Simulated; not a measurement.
## Dielectric response of Li2Se (111) films

How well do thin antifluorite Li2Se (111) films screen a perpendicular field?

Method: plane-wave DFT, PBE, built-in PAW, in the first sound run; inputs show where later runs differ.

Most raw output is cut from this account.

### 1. Set-up

The cell holds 6 atoms: 4 Li and 2 Se. Its edges and angles: a = 4.243 Å, b = 4.243 Å, c = 23.196 Å, α = 90.0°, β = 90.0°, γ = 120.0°. It derives from Li2Se (antifluorite Li2Se). Vacuum lies along c.

### 2. Relaxation, 6 atoms, units 2

The structure is relaxed first, because levels and dipoles at a surface follow the positions of the outer atoms.

File input.yaml:

```yaml
crystal:
  lattice:
    - [4.24264069, 0.0, 0.0]
    - [-2.12132034, 3.67423461, 0.0]
    - [0.0, 0.0, 23.1961524227]
  atoms:
    - { symbol: Li, position: [0.66666667, 0.33333333, 0.3879953811] }
    - { symbol: Se, position: [0.33333333, 0.66666667, 0.4253302541] }
    - { symbol: Li, position: [0.0, 0.0, 0.462665127] }
    - { symbol: Li, position: [0.33333333, 0.66666667, 0.537334873] }
    - { symbol: Se, position: [0.0, 0.0, 0.5746697459] }
    - { symbol: Li, position: [0.66666667, 0.33333333, 0.6120046189] }
kpoints:
  mp_grid: { grid: [6, 6, 1] }
hamiltonian:
  xc: pbe
scf:
  occupations: { method: fixed }
  convergence: { dr2_threshold: 1.0e-09 }
efield:
  axis: 3
  dipole_correction: true
  ramp_position: 0.97
  ramp_width: 0.06
relax:
  f_tol: 0.003
  max_steps: 100
output:
  eigenvalues: true
  write_potential: true
  write_density: true
  volumetric_format: npy
```

Launch:

```bash
dft run input.yaml --threads 4 --pin off --max-ram 12288MiB --backend cpu --events-out ev --progress --plain --runs-dir out
```

Elapsed: 13 s, on 4 threads of Arm Neoverse V1, shared host; peak memory 0.64 GiB.

The steps of the relaxation:

```csv
step,energy less that of the first step (eV),largest force component (eV/Å)
1,0.0000,0.3968
2,-0.0746,0.1555
3,-0.0807,0.0276
4,-0.0810,0.0030
5,-0.0810,0.0004
```

The run keeps the 6 symmetry operations that it works with, so distortions that break them were not tested.

The atoms that moved most (Å):

```csv
atom,dx,dy,dz,length
Li1,0.000,0.000,0.194,0.194
Li6,0.000,0.000,-0.194,0.194
Li4,0.000,0.000,-0.037,0.037
Li3,0.000,0.000,0.037,0.037
Se2,0.000,0.000,-0.037,0.037
Se5,0.000,0.000,0.037,0.037
```

Final coordinates:

```xyz
6
Lattice="4.2426 0.0000 0.0000 -2.1213 3.6742 0.0000 0.0000 0.0000 23.1962" Properties=species:S:1:pos:R:3
Li    2.1213    1.2247    9.1937
Se    0.0000    2.4495    9.8291
Li    0.0000    0.0000   10.7695
Li    0.0000    2.4495   12.4267
Se    0.0000    0.0000   13.3670
Li    2.1213    1.2247   14.0025
```

Numbers from this step:

```
gap on the k-mesh             : 3.228 eV
dipole along the normal       : -2.19e-7 e·Å
ionisation energy, upper face : 4.712 eV
electron affinity, upper face : 1.483 eV
```

Running mean over 3.464 Å of the planar mean; the ramp of the sawtooth is left out. Electron's electrostatic potential energy less the highest filled level against z:

```csv
z (Å),electron's electrostatic potential energy less the highest filled level (eV)
3,4.71
4,4.71
5,4.71
6,4.69
7,4.40
8,2.57
9,0.709
10,-0.0585
11,-0.197
12,-0.147
13,-0.121
14,0.447
15,2.19
16,4.18
17,4.67
18,4.71
19,4.71
20,4.71
```

The relaxation took 5 steps and lowered the energy by 0.081 eV; the largest force on the free atoms ends at 4.4e-4 eV/Å.

The gap is 3.23 eV, with the valence edge 4.71 eV and the conduction edge 1.48 eV under the upper vacuum level.

### 3. Atoms held, 6 atoms, units 2, field 0.05 V/Å

A sawtooth potential applies the field, turning back in the middle of the vacuum. With the dipole correction the typed value is the field outside the slab. The induced dipole is small, so the SCF threshold is tight.

File input.yaml:

```yaml
crystal:
  lattice:
    - [4.2426406861, -2.9e-09, 0.0]
    - [-2.1213203406, 3.6742346148, 0.0]
    - [0.0, 0.0, 23.1961524227]
  atoms:
    - { symbol: Li, position: [0.6666666667, 0.3333333333, 0.3963459065] }
    - { symbol: Se, position: [0.3333333333, 0.6666666667, 0.4237395769] }
    - { symbol: Li, position: [0.0, 0.0, 0.4642777238] }
    - { symbol: Li, position: [0.3333333333, 0.6666666667, 0.5357222751] }
    - { symbol: Se, position: [0.0, 0.0, 0.5762604227] }
    - { symbol: Li, position: [0.6666666667, 0.3333333333, 0.6036540951] }
kpoints:
  mp_grid: { grid: [6, 6, 1] }
hamiltonian:
  xc: pbe
scf:
  occupations: { method: fixed }
  convergence: { dr2_threshold: 1.0e-10 }
efield:
  axis: 3
  dipole_correction: true
  ramp_position: 0.97
  ramp_width: 0.06
  amplitude: 0.05
output:
  write_potential: true
  write_density: true
  volumetric_format: npy
```

Elapsed: 2.7 s, on 4 threads; peak memory 0.57 GiB.

This step gave:

| Property | Result |
| --- | --- |
| gap on the k-mesh | 3.220 eV |
| dipole along the normal | 0.02546 e·Å |

The dipole is 0.0255 e·Å, and the gap on the mesh 3.220 eV.

### 4. Atoms held, 6 atoms, units 2, field -0.05 V/Å

Edit input.yaml of step 3 so:

```diff
@@ -24,3 +24,3 @@
   ramp_width: 0.06
-  amplitude: 0.05
+  amplitude: -0.05
 output:
```

Wall time 2.7 s (4 threads); peak memory 0.57 GiB.

The dipole is -0.0255 e·Å, and the gap on the mesh 3.220 eV.

### 5. Response with the atoms held, 6 atoms, units 2

This step: plane-wave DFT, PBE, built-in PAW; response to a field along the normal, atoms held.

The two fields give this film's response with the atoms held: the electronic part.

Numbers from this step:

```
equivalent conductor thickness p/(ε₀AE) : 5.911 Å
distance between the outer atoms        : 4.809 Å
thickness                               : 6.928 Å
```

Local field over the applied field, running mean. From the potentials at -0.05 and 0.05 V/Å; running mean over 3.464 Å, taken twice. The local field over applied field by z:

```csv
z (Å),local field over applied field
4.5,0.991
5.0,0.980
5.5,0.957
6.0,0.916
6.5,0.857
7.0,0.779
7.5,0.685
8.0,0.582
8.5,0.481
9.0,0.391
9.5,0.318
10.0,0.264
10.5,0.230
11.0,0.213
11.5,0.208
12.0,0.210
12.5,0.222
13.0,0.249
13.5,0.295
14.0,0.360
14.5,0.444
15.0,0.542
15.5,0.645
16.0,0.744
16.5,0.829
17.0,0.895
17.5,0.943
18.0,0.972
18.5,0.988
```

Electrons, planar mean, per unit field. The induced electron density by z:

```csv
z (Å),induced electron density (e/Å³ per V/Å)
4.5,5.0e-6
5.0,1.4e-5
5.5,3.9e-5
6.0,1.0e-4
6.5,2.6e-4
7.0,6.0e-4
7.5,0.00131
8.0,0.00245
8.5,0.00336
9.0,0.00220
9.5,2.1e-4
10.0,-9.8e-5
10.5,-0.00118
11.0,-0.00266
11.5,-5.5e-4
12.0,0.00208
12.5,0.00209
13.0,2.8e-4
13.5,-9.6e-5
14.0,-0.00116
14.5,-0.00327
15.0,-0.00292
15.5,-0.00171
16.0,-8.3e-4
16.5,-3.6e-4
17.0,-1.5e-4
17.5,-5.8e-5
18.0,-2.1e-5
18.5,-7.7e-6
```

By hand: between -0.05 and 0.05 V/Å the dipole changes by 0.05092 e·Å, a slope of 0.5092 e·Å²/V. A perfect conductor of thickness t has p = ε₀AEt, so t = 180.95 × 0.5092 / 15.588 = 5.91 Å (e/ε₀ = 180.95 V·Å, A in Å²).

The induced dipole is that of a conductor 5.91 Å thick.

### 6. Relaxing in the field, 6 atoms, field 0.05 V/Å

This step: plane-wave DFT, PBE, built-in PAW.

Now the atoms may follow the field. A weak field makes forces of meV/Å to tens of meV/Å, so the force tolerance is set well below the usual one.

Edit input.yaml of step 4 so:

```diff
@@ -24,3 +24,6 @@
   ramp_width: 0.06
-  amplitude: -0.05
+  amplitude: 0.05
+relax:
+  f_tol: 0.0006
+  max_steps: 70
 output:
```

It took 5.1 s on 4 threads; peak memory 0.59 GiB; 19 s of CPU time.

No atom moved by 0.005 Å in the relaxation.

This step gave:

| Quantity | Value |
| --- | --- |
| gap on the k-mesh | 3.225 eV |
| dipole along the normal | 0.03060 e·Å |

The relaxation took 3 steps and lowered the energy by 1.3e-4 eV; the largest force on the free atoms ends at 2.7e-5 eV/Å.

The dipole is 0.0306 e·Å, and the gap on the mesh 3.225 eV.

### 7. Relaxing in the field, 6 atoms, field -0.05 V/Å

The opposite sign, again from the field-free geometry; the difference of the two cancels what relaxes without a field.

Edit input.yaml of step 6 so:

```diff
@@ -24,3 +24,3 @@
   ramp_width: 0.06
-  amplitude: 0.05
+  amplitude: -0.05
 relax:
```

It took 5.1 s on 4 threads; peak memory 0.6 GiB; 19 s of CPU time.

No atom moved by 0.005 Å in the relaxation.

The relaxation took 3 steps and lowered the energy by 1.3e-4 eV; the largest force on the free atoms ends at 2.6e-5 eV/Å.

The dipole is -0.0306 e·Å, and the gap on the mesh 3.225 eV.

### 8. Response with the atoms relaxed, 6 atoms, units 2

This step: plane-wave DFT, PBE, built-in PAW; response to a field along the normal, atoms relaxed.

The two relaxed runs give the static response.

Numbers from this step:

| Property | Result |
| --- | --- |
| equivalent conductor thickness p/(ε₀AE) | 7.103 Å |
| distance between the outer atoms | 4.808 Å |

Local field over the applied field, running mean. From the potentials at -0.05 and 0.05 V/Å; running mean over 3.464 Å, taken twice. Table of local field over applied field by z:

z (Å), local field over applied field and a bar from the least value:
```
      4.5      0.992 ##############################
      5.0      0.980 ##############################
      5.5      0.949 #############################
      6.0      0.876 ##########################
      6.5      0.783 #######################
      7.0      0.687 ####################
      7.5      0.589 ################
      8.0      0.467 ############
      8.5      0.341 ########
      9.0      0.232 ####
      9.5      0.182 ###
     10.0      0.171 ##
     10.5      0.155 ##
     11.0      0.120 
     11.5      0.106 
     12.0      0.112 
     12.5      0.140 #
     13.0      0.168 ##
     13.5      0.176 ##
     14.0      0.206 ###
     14.5      0.292 ######
     15.0      0.417 ###########
     15.5      0.543 ###############
     16.0      0.651 ##################
     16.5      0.745 ######################
     17.0      0.841 #########################
     17.5      0.924 ############################
     18.0      0.972 #############################
     18.5      0.988 ##############################
```

The induced dipole is that of a conductor 7.10 Å thick.

### 9. Relaxation, 9 atoms, units 3

This step: plane-wave DFT, PBE, built-in PAW.

System of this step: Li2Se (111), 3 units. The cell holds 9 atoms: 6 Li and 3 Se. Its edges and angles: a = 4.243 Å, b = 4.243 Å, c = 26.660 Å, α = 90.0°, β = 90.0°, γ = 120.0°. It derives from Li2Se (antifluorite Li2Se). Vacuum lies along c.

The next thickness, treated alike, so that differences show the interior and the faces cancel.

File input.yaml:

```yaml
crystal:
  lattice:
    - [4.24264069, 0.0, 0.0]
    - [-2.12132034, 3.67423461, 0.0]
    - [0.0, 0.0, 26.6602540378]
  atoms:
    - { symbol: Li, position: [0.66666667, 0.33333333, 0.3375811794] }
    - { symbol: Se, position: [0.33333333, 0.66666667, 0.3700649435] }
    - { symbol: Li, position: [0.0, 0.0, 0.4025487076] }
    - { symbol: Li, position: [0.33333333, 0.66666667, 0.4675162359] }
    - { symbol: Se, position: [0.0, 0.0, 0.5] }
    - { symbol: Li, position: [0.66666667, 0.33333333, 0.5324837641] }
    - { symbol: Li, position: [0.0, 0.0, 0.5974512924] }
    - { symbol: Se, position: [0.66666667, 0.33333333, 0.6299350565] }
    - { symbol: Li, position: [0.33333333, 0.66666667, 0.6624188206] }
kpoints:
  mp_grid: { grid: [6, 6, 1] }
hamiltonian:
  xc: pbe
scf:
  occupations: { method: fixed }
  convergence: { dr2_threshold: 1.0e-09 }
efield:
  axis: 3
  dipole_correction: true
  ramp_position: 0.97
  ramp_width: 0.06
relax:
  f_tol: 0.003
  max_steps: 100
output:
  eigenvalues: true
  write_potential: true
  write_density: true
  volumetric_format: npy
  elf: true
```

It took 22 s on 4 threads; peak memory 0.76 GiB; 84 s of CPU time.

Relaxation path:

```csv
step,energy less that of the first step (eV),largest force component (eV/Å)
1,0.0000,0.3971
2,-0.0702,0.1422
3,-0.0786,0.0211
4,-0.0790,0.0066
5,-0.0790,0.0006
```

Forces are held to the 6 operations that the run works with; a distortion that breaks them can't arise in this run.

The atoms that moved most (Å):

```csv
atom,dx,dy,dz,length
Li1,0.000,0.000,0.189,0.189
Li9,0.000,0.000,-0.189,0.189
Se8,0.000,0.000,0.037,0.037
Se2,0.000,0.000,-0.037,0.037
Li7,0.000,0.000,-0.018,0.018
Li3,0.000,0.000,0.018,0.018
Li4,0.000,0.000,-0.017,0.017
Li6,0.000,0.000,0.017,0.017
```

The relaxation took 5 steps and lowered the energy by 0.079 eV; the largest force on the free atoms ends at 6.3e-4 eV/Å.

The gap is 3.22 eV, with the valence edge 4.64 eV and the conduction edge 1.42 eV under the upper vacuum level.

### 10. Single point, 9 atoms, units 3, field 0.05 V/Å

File input.yaml:

```yaml
crystal:
  lattice:
    - [4.2426406861, -2.9e-09, 0.0]
    - [-2.1213203406, 3.6742346148, 0.0]
    - [0.0, 0.0, 26.6602540378]
  atoms:
    - { symbol: Li, position: [0.6666666667, 0.3333333333, 0.3446618159] }
    - { symbol: Se, position: [0.3333333333, 0.6666666667, 0.3686589548] }
    - { symbol: Li, position: [0.0, 0.0, 0.4032218826] }
    - { symbol: Li, position: [0.3333333333, 0.6666666667, 0.4668964153] }
    - { symbol: Se, position: [0.0, 0.0, 0.5000000009] }
    - { symbol: Li, position: [0.6666666667, 0.3333333333, 0.5331035836] }
    - { symbol: Li, position: [0.0, 0.0, 0.5967781161] }
    - { symbol: Se, position: [0.6666666667, 0.3333333333, 0.6313410466] }
    - { symbol: Li, position: [0.3333333333, 0.6666666667, 0.6553381841] }
kpoints:
  mp_grid: { grid: [6, 6, 1] }
hamiltonian:
  xc: pbe
scf:
  occupations: { method: fixed }
  convergence: { dr2_threshold: 1.0e-10 }
efield:
  axis: 3
  dipole_correction: true
  ramp_position: 0.97
  ramp_width: 0.06
  amplitude: 0.05
output:
  write_potential: true
  write_density: true
  volumetric_format: npy
```

Elapsed: 4.7 s, on 4 threads; peak memory 0.7 GiB.

The dipole is 0.0370 e·Å, and the gap on the mesh 3.198 eV.

### 11. Atoms held, 9 atoms, units 3, field -0.05 V/Å

Edit input.yaml of step 10 so:

```diff
@@ -27,3 +27,3 @@
   ramp_width: 0.06
-  amplitude: 0.05
+  amplitude: -0.05
 output:
```

Elapsed: 4.7 s, on 4 threads; peak memory 0.7 GiB; 17 s of CPU time.

The dipole is -0.0370 e·Å, and the gap on the mesh 3.198 eV.

### 12. Response with the atoms held, 9 atoms, units 3

This step: plane-wave DFT, PBE, built-in PAW; response to a field along the normal, atoms held.

Local field over the applied field, running mean. From the potentials at -0.05 and 0.05 V/Å; running mean over 3.464 Å, taken twice. Local field over applied field against z:

z (Å), local field over applied field and a bar from the least value:
```
      4.5      0.991 ##############################
      5.0      0.980 ##############################
      5.5      0.956 #############################
      6.0      0.916 ###########################
      6.5      0.856 #########################
      7.0      0.778 ######################
      7.5      0.684 ##################
      8.0      0.581 ##############
      8.5      0.480 ##########
      9.0      0.391 #######
      9.5      0.319 ####
     10.0      0.268 ##
     10.5      0.235 #
     11.0      0.221 
     11.5      0.218 
     12.0      0.220 
     12.5      0.222 
     13.0      0.223 
     13.5      0.223 
     14.0      0.222 
     14.5      0.220 
     15.0      0.218 
     15.5      0.219 
     16.0      0.229 
     16.5      0.255 #
     17.0      0.300 ###
     17.5      0.365 ######
     18.0      0.450 #########
     18.5      0.548 #############
     19.0      0.651 #################
     19.5      0.749 #####################
     20.0      0.833 ########################
     20.5      0.899 ##########################
     21.0      0.945 ############################
     21.5      0.974 #############################
     22.0      0.988 ##############################
```

The induced dipole is that of a conductor 8.59 Å thick.

### 13. Relaxing in the field, 9 atoms, units 3, field 0.05 V/Å

This step: plane-wave DFT, PBE, built-in PAW.

The same pair of relaxations in the field for this thickness.

Edit input.yaml of step 11 so:

```diff
@@ -27,3 +27,6 @@
   ramp_width: 0.06
-  amplitude: -0.05
+  amplitude: 0.05
+relax:
+  f_tol: 0.0006
+  max_steps: 70
 output:
```

Run time: 8.9 s. Hardware: 4 threads; peak memory 0.71 GiB; 32 s of CPU time.

Step by step:

```csv
step,energy less that of the first step (eV),largest force component (eV/Å)
1,0.0000,0.0221
2,-0.0001,0.0097
3,-0.0002,0.0003
```

Forces are held to the 6 operations that the run works with; a distortion that breaks them can't arise in this run.

Final coordinates:

```xyz
9
Lattice="4.2426 0.0000 0.0000 -2.1213 3.6742 0.0000 0.0000 0.0000 26.6603" Properties=species:S:1:pos:R:3
Li    2.1213    1.2247    9.1938
Se    0.0000    2.4495    9.8250
Li    0.0000    0.0000   10.7506
Li    0.0000    2.4495   12.4477
Se    0.0000    0.0000   13.3270
Li    2.1213    1.2247   14.2131
Li    0.0000    0.0000   15.9104
Se    2.1213    1.2247   16.8279
Li    0.0000    2.4495   17.4757
```

The relaxation took 3 steps and lowered the energy by 1.7e-4 eV; the largest force on the free atoms ends at 2.7e-4 eV/Å.

The dipole is 0.0438 e·Å, and the gap on the mesh 3.209 eV.

### 14. Relaxing in the field, 9 atoms, units 3, field -0.05 V/Å

Edit input.yaml of step 13 so:

```diff
@@ -27,3 +27,3 @@
   ramp_width: 0.06
-  amplitude: 0.05
+  amplitude: -0.05
 relax:
```

Wall time 8.9 s (4 threads); peak memory 0.7 GiB; 33 s of CPU time.

Step by step:

```csv
step,energy less that of the first step (eV),largest force component (eV/Å)
1,0.0000,0.0221
2,-0.0001,0.0097
3,-0.0002,0.0003
```

The run keeps the 6 symmetry operations that it works with, so distortions that break them were not tested.

The relaxation took 3 steps and lowered the energy by 1.7e-4 eV; the largest force on the free atoms ends at 2.7e-4 eV/Å.

The dipole is -0.0438 e·Å, and the gap on the mesh 3.209 eV.

### 15. Response with the atoms relaxed, 9 atoms, units 3

This step: plane-wave DFT, PBE, built-in PAW; response to a field along the normal, atoms relaxed.

Local field over the applied field, running mean. From the potentials at -0.05 and 0.05 V/Å; running mean over 3.464 Å, taken twice. The local field over applied field by z:

```csv
z (Å),local field over applied field
4.5,0.992
5.0,0.980
5.5,0.951
6.0,0.880
6.5,0.786
7.0,0.691
7.5,0.591
8.0,0.467
8.5,0.339
9.0,0.227
9.5,0.175
10.0,0.156
10.5,0.127
11.0,0.104
11.5,0.110
12.0,0.125
12.5,0.143
13.0,0.140
13.5,0.137
14.0,0.144
14.5,0.132
15.0,0.114
15.5,0.104
16.0,0.116
16.5,0.148
17.0,0.168
17.5,0.204
18.0,0.298
18.5,0.425
19.0,0.553
19.5,0.661
20.0,0.756
20.5,0.851
21.0,0.932
21.5,0.975
22.0,0.989
```

The induced dipole is that of a conductor 10.16 Å thick.

[end of part 1 of 2]

[Logs are printed without paths, hosts, clocks, repeated set-up lines and the standing remarks that a program may print on its own settings, such as how far it seeks lower states.]

[Hosts, paths, dates, database ids (printed as entryN), source tags and the programs' standing remarks are cut or masked in the printed files.]

[Maps of the electrostatic potential energy from the program leave out the sawtooth potential of an applied field or a dipole correction, so their vacuum need not be flat; planar profiles and work functions include it.]
